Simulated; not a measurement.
# Offsets and T(E) for GaN/AlN, part 2 of 3

Is the second crystal in GaN/AlN a barrier for electrons, for holes, or both? The lead is GaN zinc blende(001) and the layer set into it AlN zinc blende(001), on a common net of side 3.217 Å (+0.0 % and +3.4 % against typed lattice constants near PBE's). Layer spacings come from each crystal relaxed along the normal on that net, and the joins take bond lengths estimated from both crystals. The first steps treat the bulk crystals alone. A measured valence offset exists (0.60 eV, GaN higher) and is compared at the end.

PBE DFT, plane waves, PAW files (the session's first sound run).

So far, slowest decay in the lead, at its filling level (Å⁻¹): step 6 (transmission through the layer, stack GaN 16 / AlN 2 …) 0.120.

## 8. T(E) of the stack, stack GaN 16 / AlN 6, barrier thickness 6.4 Å

System of this step: GaN (16) / AlN (6). The cell holds 22 atoms: 8 Ga, 11 N and 3 Al. Cell: a = 3.217 Å, b = 3.217 Å, c = 24.645 Å, α = 86.3°, β = 86.3°, γ = 90.0°. Regions: 0: GaN, 16 atoms (8 Ga and 8 N); 1: AlN, 6 atoms (3 Al and 3 N). The structure's axis is c.

Contents of input.yaml:

```yaml
crystal:
  lattice:
    - [3.2173358544, 0.0, 0.0]
    - [0.0, 3.2173358544, 0.0]
    - [1.6086679272, 1.6086679272, 24.5398678089]
  atoms:
    - { symbol: Ga, position: [0.0, 0.0, 0.0] }
    - { symbol: "N", position: [0.4768391994, -0.0231608006, 0.0463216012] }
    - { symbol: Ga, position: [0.4536783988, 0.4536783988, 0.0926432024] }
    - { symbol: "N", position: [-0.0694824018, 0.4305175982, 0.1389648035] }
    - { symbol: Ga, position: [-0.0926432024, -0.0926432024, 0.1852864047] }
    - { symbol: "N", position: [0.3841959971, -0.1158040029, 0.2316080059] }
    - { symbol: Ga, position: [0.3610351965, 0.3610351965, 0.2779296071] }
    - { symbol: "N", position: [-0.1621256041, 0.3378743959, 0.3242512082] }
    - { symbol: Ga, position: [-0.1852864047, -0.1852864047, 0.3705728094] }
    - { symbol: "N", position: [0.2915527947, -0.2084472053, 0.4168944106] }
    - { symbol: Ga, position: [0.2683919941, 0.2683919941, 0.4632160118] }
    - { symbol: "N", position: [-0.2547688065, 0.2452311935, 0.509537613] }
    - { symbol: Ga, position: [-0.2779296071, -0.2779296071, 0.5558592141] }
    - { symbol: "N", position: [0.1989095923, -0.3010904077, 0.6021808153] }
    - { symbol: Ga, position: [0.1757487918, 0.1757487918, 0.6485024165] }
    - { symbol: "N", position: [-0.3474120088, 0.1525879912, 0.6948240177] }
    - { symbol: Al, position: [-0.3696049539, -0.3696049539, 0.7392099078] }
    - { symbol: "N", position: [0.108826906, -0.391173094, 0.782346188] }
    - { symbol: Al, position: [0.0872587659, 0.0872587659, 0.8254824682] }
    - { symbol: "N", position: [-0.4343093742, 0.0656906258, 0.8686187484] }
    - { symbol: Al, position: [-0.4558775143, -0.4558775143, 0.9117550286] }
    - { symbol: "N", position: [0.0225543456, -0.4774456544, 0.9548913087] }
kpoints:
  mp_grid: { grid: [8, 8, 1] }
scf:
  occupations: { method: fixed }
  max_iter: 120
hamiltonian:
  xc: pbe
output:
  eigenvalues: true
  transmission:
    leads: [[7, 9]]
    kpoints: [[0.0, 0.0]]
    e_range: [-1.5, 3.5]
    de: 0.06
  write_potential: true
  write_density: true
  volumetric_format: npy
```

Run with:

```sh
$ dft run input.yaml --threads 8 --pin off --max-ram 20480MiB --backend cpu --events-out ev --progress --plain --runs-dir out
```

The job ended after 15 s (8 threads of Arm Neoverse V2, shared host; peak memory 1.6 GiB).

At the listed wavevectors the lead's channels close after +0.06 eV and open again at +1.62 eV (grid energies). At +1.82 eV, 0.2 eV over the upper of these grid energies, the mean transmission is 0.13, and at -0.14 eV it is 0.30. In the worse lead the potential repeats within 1.7 meV, which the program lets pass.

## 9. T(E) of the stack, stack GaN 16 / AlN 8, barrier thickness 8.52 Å

System of this step: GaN (16) / AlN (8). The cell holds 24 atoms: 8 Ga, 12 N and 4 Al. Cell: a = 3.217 Å, b = 3.217 Å, c = 26.657 Å, α = 90.0°, β = 90.0°, γ = 90.0°. Regions: 0: GaN, 16 atoms (8 Ga and 8 N); 1: AlN, 8 atoms (4 Al and 4 N). The structure's axis is c.

Contents of input.yaml:

```yaml
crystal:
  lattice:
    - [3.2173358544, 0.0, 0.0]
    - [0.0, 3.2173358544, 0.0]
    - [0.0, 0.0, 26.6569850356]
  atoms:
    - { symbol: Ga, position: [0.0, 0.0, 0.0] }
    - { symbol: "N", position: [0.5, 0.0, 0.0426427058] }
    - { symbol: Ga, position: [0.5, 0.5, 0.0852854115] }
    - { symbol: "N", position: [0.0, 0.5, 0.1279281173] }
    - { symbol: Ga, position: [0.0, 0.0, 0.1705708231] }
    - { symbol: "N", position: [0.5, 0.0, 0.2132135289] }
    - { symbol: Ga, position: [0.5, 0.5, 0.2558562346] }
    - { symbol: "N", position: [0.0, 0.5, 0.2984989404] }
    - { symbol: Ga, position: [0.0, 0.0, 0.3411416462] }
    - { symbol: "N", position: [0.5, 0.0, 0.3837843519] }
    - { symbol: Ga, position: [0.5, 0.5, 0.4264270577] }
    - { symbol: "N", position: [0.0, 0.5, 0.4690697635] }
    - { symbol: Ga, position: [0.0, 0.0, 0.5117124692] }
    - { symbol: "N", position: [0.5, 0.0, 0.554355175] }
    - { symbol: Ga, position: [0.5, 0.5, 0.5969978808] }
    - { symbol: "N", position: [0.0, 0.5, 0.6396405866] }
    - { symbol: Al, position: [0.0, 0.0, 0.6805013169] }
    - { symbol: "N", position: [0.5, 0.0, 0.7202116822] }
    - { symbol: Al, position: [0.5, 0.5, 0.7599220475] }
    - { symbol: "N", position: [0.0, 0.5, 0.7996324128] }
    - { symbol: Al, position: [0.0, 0.0, 0.8393427781] }
    - { symbol: "N", position: [0.5, 0.0, 0.8790531434] }
    - { symbol: Al, position: [0.5, 0.5, 0.9187635087] }
    - { symbol: "N", position: [0.0, 0.5, 0.958473874] }
kpoints:
  mp_grid: { grid: [8, 8, 1] }
scf:
  occupations: { method: fixed }
  max_iter: 120
hamiltonian:
  xc: pbe
output:
  eigenvalues: true
  transmission:
    leads: [[7, 9]]
    kpoints: [[0.0, 0.0]]
    e_range: [-1.5, 3.5]
    de: 0.06
  write_potential: true
  write_density: true
  volumetric_format: npy
```

Elapsed: 13 s, on 8 threads; peak memory 1.7 GiB.

One spin. Table of transmission, mean over the listed wavevectors by energy, zero at the highest filled level on the SCF mesh:

```
energy (eV)  transmission, mean over the listed wavevectors
      -1.50                                            2.35
      -1.38                                            2.45
      -1.26                                            2.66
      -1.08                                            1.52
      -0.96                                           0.809
      -0.84                                           0.519
      -0.72                                           0.387
      -0.54                                           0.286
      -0.42                                           0.242
      -0.30                                           0.204
      -0.18                                           0.166
       0.00                                          0.0788
       0.12                                               0
       0.24                                               0
       0.36                                               0
       0.54                                               0
       0.66                                               0
       0.78                                               0
       0.90                                               0
       1.08                                               0
       1.20                                               0
       1.32                                               0
       1.44                                               0
       1.62                                          4.7e-4
       1.74                                          0.0324
       1.86                                          0.0609
       1.98                                          0.0883
       2.16                                           0.131
       2.28                                           0.162
       2.40                                           0.196
       2.52                                           0.236
       2.70                                           0.313
       2.82                                           0.342
       2.94                                           0.411
       3.06                                           0.479
       3.24                                           0.591
       3.36                                           0.663
       3.48                                            1.61
```

At the listed wavevectors the lead's channels close after +0.06 eV and open again at +1.62 eV (grid energies). At +1.82 eV, 0.2 eV over the upper of these grid energies, the mean transmission is 0.052, and at -0.14 eV it is 0.15. In the worse lead the potential repeats within 1.6 meV, which the program lets pass.

## 10. Transmission through the layer, stack GaN 16 / AlN 10, barrier thickness 10.63 Å

System of this step: GaN (16) / AlN (10). The cell holds 26 atoms: 8 Ga, 13 N and 5 Al. Cell: a = 3.217 Å, b = 3.217 Å, c = 28.864 Å, α = 86.8°, β = 86.8°, γ = 90.0°. Regions: 0: GaN, 16 atoms (8 Ga and 8 N); 1: AlN, 10 atoms (5 Al and 5 N). The structure's axis is c.

Contents of input.yaml:

```yaml
crystal:
  lattice:
    - [3.2173358544, 0.0, 0.0]
    - [0.0, 3.2173358544, 0.0]
    - [1.6086679272, 1.6086679272, 28.7741022624]
  atoms:
    - { symbol: Ga, position: [0.0, 0.0, 0.0] }
    - { symbol: "N", position: [0.4802474121, -0.0197525879, 0.0395051758] }
    - { symbol: Ga, position: [0.4604948242, 0.4604948242, 0.0790103517] }
    - { symbol: "N", position: [-0.0592577638, 0.4407422362, 0.1185155275] }
    - { symbol: Ga, position: [-0.0790103517, -0.0790103517, 0.1580207034] }
    - { symbol: "N", position: [0.4012370604, -0.0987629396, 0.1975258792] }
    - { symbol: Ga, position: [0.3814844725, 0.3814844725, 0.2370310551] }
    - { symbol: "N", position: [-0.1382681155, 0.3617318845, 0.2765362309] }
    - { symbol: Ga, position: [-0.1580207034, -0.1580207034, 0.3160414067] }
    - { symbol: "N", position: [0.3222267087, -0.1777732913, 0.3555465826] }
    - { symbol: Ga, position: [0.3024741208, 0.3024741208, 0.3950517584] }
    - { symbol: "N", position: [-0.2172784671, 0.2827215329, 0.4345569343] }
    - { symbol: Ga, position: [-0.2370310551, -0.2370310551, 0.4740621101] }
    - { symbol: "N", position: [0.243216357, -0.256783643, 0.513567286] }
    - { symbol: Ga, position: [0.2234637691, 0.2234637691, 0.5530724618] }
    - { symbol: "N", position: [-0.2962888188, 0.2037111812, 0.5925776376] }
    - { symbol: Al, position: [-0.3152159754, -0.3152159754, 0.6304319508] }
    - { symbol: "N", position: [0.1663897303, -0.3336102697, 0.6672205395] }
    - { symbol: Al, position: [0.1479954359, 0.1479954359, 0.7040091282] }
    - { symbol: "N", position: [-0.3703988584, 0.1296011416, 0.7407977169] }
    - { symbol: Al, position: [-0.3887931528, -0.3887931528, 0.7775863056] }
    - { symbol: "N", position: [0.0928125529, -0.4071874471, 0.8143748943] }
    - { symbol: Al, position: [0.0744182585, 0.0744182585, 0.851163483] }
    - { symbol: "N", position: [-0.4439760358, 0.0560239642, 0.8879520717] }
    - { symbol: Al, position: [-0.4623703302, -0.4623703302, 0.9247406604] }
    - { symbol: "N", position: [0.0192353754, -0.4807646246, 0.9615292491] }
kpoints:
  mp_grid: { grid: [8, 8, 1] }
scf:
  occupations: { method: fixed }
  max_iter: 120
hamiltonian:
  xc: pbe
output:
  eigenvalues: true
  transmission:
    leads: [[7, 9]]
    kpoints: [[0.0, 0.0]]
    e_range: [-1.5, 3.5]
    de: 0.06
  write_potential: true
  write_density: true
  volumetric_format: npy
```

Wall time 20 s (8 threads); peak memory 2 GiB; 2.6 min of CPU time.

At the listed wavevectors the lead's channels close after +0.06 eV and open again at +1.62 eV (grid energies). At +1.82 eV, 0.2 eV over the upper of these grid energies, the mean transmission is 0.019, and at -0.14 eV it is 0.073. In the worse lead the potential repeats within 1.5 meV, which the program lets pass.

## 11. Transmission through the layer, stack GaN 16 / AlN 12, barrier thickness 12.75 Å

System of this step: GaN (16) / AlN (12). The cell holds 28 atoms: 8 Ga, 14 N and 6 Al. Cell: a = 3.217 Å, b = 3.217 Å, c = 30.891 Å, α = 90.0°, β = 90.0°, γ = 90.0°. Regions: 0: GaN, 16 atoms (8 Ga and 8 N); 1: AlN, 12 atoms (6 Al and 6 N). The structure's axis is c.

Contents of input.yaml:

```yaml
crystal:
  lattice:
    - [3.2173358544, 0.0, 0.0]
    - [0.0, 3.2173358544, 0.0]
    - [0.0, 0.0, 30.8912194891]
  atoms:
    - { symbol: Ga, position: [0.0, 0.0, 0.0] }
    - { symbol: "N", position: [0.5, 0.0, 0.0367977046] }
    - { symbol: Ga, position: [0.5, 0.5, 0.0735954092] }
    - { symbol: "N", position: [0.0, 0.5, 0.1103931138] }
    - { symbol: Ga, position: [0.0, 0.0, 0.1471908184] }
    - { symbol: "N", position: [0.5, 0.0, 0.183988523] }
    - { symbol: Ga, position: [0.5, 0.5, 0.2207862276] }
    - { symbol: "N", position: [0.0, 0.5, 0.2575839322] }
    - { symbol: Ga, position: [0.0, 0.0, 0.2943816368] }
    - { symbol: "N", position: [0.5, 0.0, 0.3311793414] }
    - { symbol: Ga, position: [0.5, 0.5, 0.367977046] }
    - { symbol: "N", position: [0.0, 0.5, 0.4047747506] }
    - { symbol: Ga, position: [0.0, 0.0, 0.4415724552] }
    - { symbol: "N", position: [0.5, 0.0, 0.4783701598] }
    - { symbol: Ga, position: [0.5, 0.5, 0.5151678644] }
    - { symbol: "N", position: [0.0, 0.5, 0.5519655691] }
    - { symbol: Al, position: [0.0, 0.0, 0.5872255522] }
    - { symbol: "N", position: [0.5, 0.0, 0.6214928498] }
    - { symbol: Al, position: [0.5, 0.5, 0.6557601475] }
    - { symbol: "N", position: [0.0, 0.5, 0.6900274452] }
    - { symbol: Al, position: [0.0, 0.0, 0.7242947428] }
    - { symbol: "N", position: [0.5, 0.0, 0.7585620405] }
    - { symbol: Al, position: [0.5, 0.5, 0.7928293381] }
    - { symbol: "N", position: [0.0, 0.5, 0.8270966358] }
    - { symbol: Al, position: [0.0, 0.0, 0.8613639335] }
    - { symbol: "N", position: [0.5, 0.0, 0.8956312311] }
    - { symbol: Al, position: [0.5, 0.5, 0.9298985288] }
    - { symbol: "N", position: [0.0, 0.5, 0.9641658264] }
kpoints:
  mp_grid: { grid: [8, 8, 1] }
scf:
  occupations: { method: fixed }
  max_iter: 120
hamiltonian:
  xc: pbe
output:
  eigenvalues: true
  transmission:
    leads: [[7, 9]]
    kpoints: [[0.0, 0.0]]
    e_range: [-1.5, 3.5]
    de: 0.06
  write_potential: true
  write_density: true
  volumetric_format: npy
```

It took 17 s on 8 threads; peak memory 2 GiB.

One spin. The transmission, mean over the listed wavevectors by energy, zero at the highest filled level on the SCF mesh:

| energy (eV) | transmission, mean over the listed wavevectors |
| --- | --- |
| -1.380 | 2.61 |
| -1.200 | 2.09 |
| -1.080 | 2.68 |
| -1.020 | 2.03 |
| -0.780 | 0.282 |
| -0.600 | 0.144 |
| -0.420 | 0.0830 |
| -0.180 | 0.0407 |
| 0.000 | 0.0153 |
| 0.180 | 0 |
| 0.420 | 0 |
| 0.600 | 0 |
| 0.780 | 0 |
| 1.020 | 0 |
| 1.200 | 0 |
| 1.380 | 0 |
| 1.620 | 2.9e-5 |
| 1.800 | 0.00679 |
| 1.980 | 0.0146 |
| 2.220 | 0.0303 |
| 2.400 | 0.0513 |
| 2.580 | 0.233 |
| 2.820 | 0.163 |
| 3.000 | 0.300 |
| 3.180 | 0.485 |
| 3.420 | 0.905 |

At the listed wavevectors the lead's channels close after +0.06 eV and open again at +1.62 eV (grid energies). At +1.82 eV, 0.2 eV over the upper of these grid energies, the mean transmission is 0.0076, and at -0.14 eV it is 0.035. In the worse lead the potential repeats within 1.5 meV, which the program lets pass.

## 12. Transmission through the layer, stack GaN 16 / AlN 14, barrier thickness 14.87 Å

System of this step: GaN (16) / AlN (14). The cell holds 30 atoms: 8 Ga, 15 N and 7 Al. Its edges and angles: a = 3.217 Å, b = 3.217 Å, c = 33.087 Å, α = 87.2°, β = 87.2°, γ = 90.0°. Regions: 0: GaN, 16 atoms (8 Ga and 8 N); 1: AlN, 14 atoms (7 Al and 7 N). The structure's axis is c.

Contents of input.yaml:

```yaml
crystal:
  lattice:
    - [3.2173358544, 0.0, 0.0]
    - [0.0, 3.2173358544, 0.0]
    - [1.6086679272, 1.6086679272, 33.0083367159]
  atoms:
    - { symbol: Ga, position: [0.0, 0.0, 0.0] }
    - { symbol: "N", position: [0.4827812292, -0.0172187708, 0.0344375416] }
    - { symbol: Ga, position: [0.4655624584, 0.4655624584, 0.0688750832] }
    - { symbol: "N", position: [-0.0516563124, 0.4483436876, 0.1033126249] }
    - { symbol: Ga, position: [-0.0688750832, -0.0688750832, 0.1377501665] }
    - { symbol: "N", position: [0.4139061459, -0.0860938541, 0.1721877081] }
    - { symbol: Ga, position: [0.3966873751, 0.3966873751, 0.2066252497] }
    - { symbol: "N", position: [-0.1205313957, 0.3794686043, 0.2410627914] }
    - { symbol: Ga, position: [-0.1377501665, -0.1377501665, 0.275500333] }
    - { symbol: "N", position: [0.3450310627, -0.1549689373, 0.3099378746] }
    - { symbol: Ga, position: [0.3278122919, 0.3278122919, 0.3443754162] }
    - { symbol: "N", position: [-0.1894064789, 0.3105935211, 0.3788129579] }
    - { symbol: Ga, position: [-0.2066252497, -0.2066252497, 0.4132504995] }
    - { symbol: "N", position: [0.2761559794, -0.2238440206, 0.4476880411] }
    - { symbol: Ga, position: [0.2589372086, 0.2589372086, 0.4821255827] }
    - { symbol: "N", position: [-0.2582815622, 0.2417184378, 0.5165631244] }
    - { symbol: Al, position: [-0.2747807861, -0.2747807861, 0.5495615722] }
    - { symbol: "N", position: [0.2091844978, -0.2908155022, 0.5816310043] }
    - { symbol: Al, position: [0.1931497818, 0.1931497818, 0.6137004364] }
    - { symbol: "N", position: [-0.3228849343, 0.1771150657, 0.6457698685] }
    - { symbol: Al, position: [-0.3389196503, -0.3389196503, 0.6778393006] }
    - { symbol: "N", position: [0.1450456336, -0.3549543664, 0.7099087328] }
    - { symbol: Al, position: [0.1290109176, 0.1290109176, 0.7419781649] }
    - { symbol: "N", position: [-0.3870237985, 0.1129762015, 0.774047597] }
    - { symbol: Al, position: [-0.4030585145, -0.4030585145, 0.8061170291] }
    - { symbol: "N", position: [0.0809067694, -0.4190932306, 0.8381864612] }
    - { symbol: Al, position: [0.0648720533, 0.0648720533, 0.8702558933] }
    - { symbol: "N", position: [-0.4511626627, 0.0488373373, 0.9023253254] }
    - { symbol: Al, position: [-0.4671973788, -0.4671973788, 0.9343947575] }
    - { symbol: "N", position: [0.0167679052, -0.4832320948, 0.9664641896] }
kpoints:
  mp_grid: { grid: [8, 8, 1] }
scf:
  occupations: { method: fixed }
  max_iter: 120
hamiltonian:
  xc: pbe
output:
  eigenvalues: true
  transmission:
    leads: [[7, 9]]
    kpoints: [[0.0, 0.0]]
    e_range: [-1.5, 3.5]
    de: 0.06
  write_potential: true
  write_density: true
  volumetric_format: npy
```

The job ended after 27 s (8 threads; peak memory 2.5 GiB; 3.5 min of CPU time).

At the listed wavevectors the lead's channels close after +0.06 eV and open again at +1.62 eV (grid energies). At +1.82 eV, 0.2 eV over the upper of these grid energies, the mean transmission is 0.0028, and at -0.14 eV it is 0.017. In the worse lead the potential repeats within 1.4 meV, which the program lets pass.

[end of part 2 of 3]

[Logs are printed without paths, hosts, clocks, repeated set-up lines and the standing remarks that a program may print on its own settings, such as how far it seeks lower states.]

[Hosts, paths, dates, database ids (printed as entryN), source tags and the programs' standing remarks are cut or masked in the printed files.]
